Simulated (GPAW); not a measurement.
# Screening of a field by alpha-In2S3 ferroelectric layer monolayer, part 2 of 2

How does alpha-In2S3 ferroelectric layer monolayer screen a perpendicular field?

GPAW 26.7.0; GPAW, PAW setups; layer in a repeated cell with vacuum, relaxation of atoms and in-plane cell (the session's first sound run).

So far. Step 8 (Field on): The dipole is now -0.0496 e Å, against -0.11 in the run without a field. Step 9 (In a field): The dipole is now 0.00779 e Å, against -0.11 in the run without a field.

## Step 10: In a field

Level of this step: GPAW, PAW setups; slab in vacuum (GPAW).

Input file run.py:

```python
import json
import numpy as np
from ase import Atoms
from gpaw import GPAW, PW
from gpaw.external import ConstantElectricField

slab = Atoms(
    ['S', 'In', 'S', 'In', 'S'],
    positions=[
        [0.00000, 0.00000, 7.00000],
        [-0.00000, 2.26430, 8.14287],
        [-0.00000, 2.26430, 10.55249],
        [1.96095, 1.13215, 12.17722],
        [0.00000, 0.00000, 13.38311]],
    cell=[[3.92189, 0.0, 0.0], [-1.96095, 3.39646, 0.0], [0.0, 0.0, 20.3831]],
    pbc=[True, True, False])

slab.calc = GPAW(mode=PW(400), xc='PBE', kpts={'size': (9, 9, 1), 'gamma': True},
                 occupations={'name': 'fermi-dirac', 'width': 0.05}, nbands='160%',
                 convergence={'density': 1e-05}, maxiter=200,
                 poissonsolver={'dipolelayer': 'xy'},
                 external=ConstantElectricField(0.3, [0, 0, 1]),
                 symmetry={'tolerance': 1e-3}, txt='slab.txt')
result = {}
energy = slab.get_potential_energy()
fermi = slab.calc.get_fermi_level()
v = slab.calc.get_electrostatic_potential().mean((0, 1)) - fermi
n = slab.calc.get_pseudo_density().mean((0, 1))
L = slab.cell[2, 2]
z = np.arange(len(v)) * L / len(v)
low, high = slab.positions[:, 2].min(), slab.positions[:, 2].max()
below, above = np.interp([low - 4.8, high + 4.8], z, v)
slopes = [np.interp(x, z, np.gradient(v, z)) for x in (low - 4.8, high + 4.8)]
eps = np.array([[slab.calc.get_eigenvalues(k, s) for k in range(len(slab.calc.get_ibz_k_points()))]
                for s in range(slab.calc.get_number_of_spins())]) - fermi
top, bottom = eps[eps < 0].max(), eps[eps > 0].min()
dipole = slab.get_dipole_moment()[2]
print(f'energy {energy:.4f} eV, Fermi level {fermi:.4f} eV, dipole {dipole:.5f} e A')
print(f'potential 4.8 A off the faces, from the Fermi level: lower {below:.4f} eV, upper {above:.4f} eV')
print(f'slope of the potential there: lower {slopes[0]:.5f}, upper {slopes[1]:.5f} eV/A')
print(f'nearest levels on the mesh: {top:.4f} and {bottom:.4f} eV')
print('magnetic moment', round(slab.get_magnetic_moment(), 3))
result.update(energy=energy, fermi=fermi, dipole=dipole, below=below, above=above, slopes=slopes, edges=[top, bottom],
              z=z.tolist(), v=v.tolist(), n=n.tolist(), positions=slab.positions.tolist(),
              forces=slab.get_forces(apply_constraint=False).tolist(), moments=slab.get_magnetic_moments().tolist())
json.dump(result, open('result.json', 'w'))
```

Run with:

```
> OMP_NUM_THREADS=1 OPENBLAS_NUM_THREADS=1 python run.py
```

The log of the run:

```text
energy -20.2443 eV, Fermi level -0.9794 eV, dipole 0.06527 e A
potential 4.8 A off the faces, from the Fermi level: lower 6.1335 eV, upper 5.2470 eV
slope of the potential there: lower -0.00020, upper 0.00007 eV/A
nearest levels on the mesh: -0.5832 and 0.4485 eV
magnetic moment 0.0
```

It took 2 min on 1 thread of Arm Neoverse V1, shared host; peak memory 0.37 GiB.

Electrostatic potential energy of an electron (without an applied field's), less the Fermi level, planar mean against z:

```tsv
z (Å)	electrostatic potential energy of an electron (without an applied field's), less the Fermi level, planar mean (eV)
0.0	5.69
0.5	6.13
1.0	6.13
1.5	6.13
2.0	6.13
2.5	6.13
3.0	6.13
3.5	6.13
4.0	6.13
4.5	6.11
5.0	6.05
5.5	5.75
6.0	4.39
6.5	-1.26
7.0	-12.1
7.5	-8.12
8.0	-12.9
8.5	-8.52
9.0	0.0266
9.5	2.79
10.0	-0.280
10.5	-10.0
11.0	-3.79
11.5	-3.24
12.0	-11.8
12.5	-10.2
13.0	-8.13
13.5	-10.7
14.0	0.251
14.5	4.16
15.0	5.03
15.5	5.20
16.0	5.24
16.5	5.25
17.0	5.25
17.5	5.25
18.0	5.25
18.5	5.25
19.0	5.25
19.5	5.25
20.0	5.28
```

The dipole is now 0.0653 e Å, against -0.11 in the run without a field.

## Step 11: The series

The members are put on one axis.

This step: induced dipole against applied field (GPAW 26.7.0).

Table of dipole along the normal by field:

```tsv
field (V/Å)	dipole along the normal (e·Å)
-0.200	-0.222
-0.100	-0.164
-0.050	-0.136
0.000	-0.107
0.050	-0.0783
0.100	-0.0496
0.200	0.00779
0.300	0.0653
```

## Step 12: A changed run

One more run, with changed settings.

This step: GPAW, PAW setups; slab in vacuum (GPAW 26.7.0).

Edit run.py of step 10 so:

```diff
@@ -4,3 +4,2 @@
 from gpaw import GPAW, PW
-from gpaw.external import ConstantElectricField
 
@@ -17,7 +16,6 @@
 
-slab.calc = GPAW(mode=PW(400), xc='PBE', kpts={'size': (9, 9, 1), 'gamma': True},
+slab.calc = GPAW(mode=PW(400), xc='pbe96', kpts={'size': (9, 9, 1), 'gamma': True},
                  occupations={'name': 'fermi-dirac', 'width': 0.05}, nbands='160%',
-                 convergence={'density': 1e-05}, maxiter=200,
+                 convergence={'density': 1e-05}, maxiter=50,
                  poissonsolver={'dipolelayer': 'xy'},
-                 external=ConstantElectricField(0.3, [0, 0, 1]),
                  symmetry={'tolerance': 1e-3}, txt='slab.txt')
```

The log of the run:

```text
NameError: Unknown functional: pbe96.
```

The job ended after 0.86 s (1 thread; peak memory 0.1 GiB).

The input was rejected at the start.

The program's message: “NameError: Unknown functional: pbe96.”

The change that led to it: xc = "pbe96".

## Step 13: Summary of results

| Property | Result |
| --- | --- |
| work function, upper and lower face (Fermi level placed in the gap by the smearing) | 6.410 and 4.956 eV |
| ionisation energy from the upper face (highest filled level on the mesh) | 7.05 eV |
| electron affinity from the upper face (lowest empty Kohn-Sham level on the mesh) | 5.90 eV |
| dipole along the normal | -0.107 e Å |
| induced dipole per field | 0.574 e Å per V/Å |
| out-of-plane polarisability per area, α/(ε0 A) | 7.79 Å |

**Reading.** The field induces 0.574 e Å per V/Å, a polarisable thickness α/(ε0 A) of 7.79 Å beside 6.38 Å between the outermost nuclei. A perfect conductor would give the distance between its two image planes; a dielectric of thickness t gives t(1 - 1/ε). The two faces differ by 1.5 eV, the step that the slab's dipole makes (e p/(ε0 A) gives 1.5 eV), so the dipole layer is needed. The levels nearest the Fermi level on the mesh lie 1.15 eV apart, so the slab is gapped there: the smearing puts the Fermi level inside the gap, and from either face the ionisation energy is the work function plus 0.64 eV. Both are Kohn-Sham levels on the mesh, and semilocal gaps are too small, so the affinity tends to come out too large and the ionisation energy too small. The induced dipole is linear in the field over this range. The relaxation of atoms and cell ran in a fully periodic cell without the dipole layer, so the atoms of this polar layer felt a small spurious field. The layer's cell and atoms come from the relaxation; spin-orbit coupling and temperature are left out.

[Logs are printed without paths, hosts, clocks, repeated set-up lines and the standing remarks that a program may print on its own settings, such as how far it seeks lower states.]

[Hosts, paths, dates, database ids (printed as entryN), source tags and the programs' standing remarks are cut or masked in the printed files.]
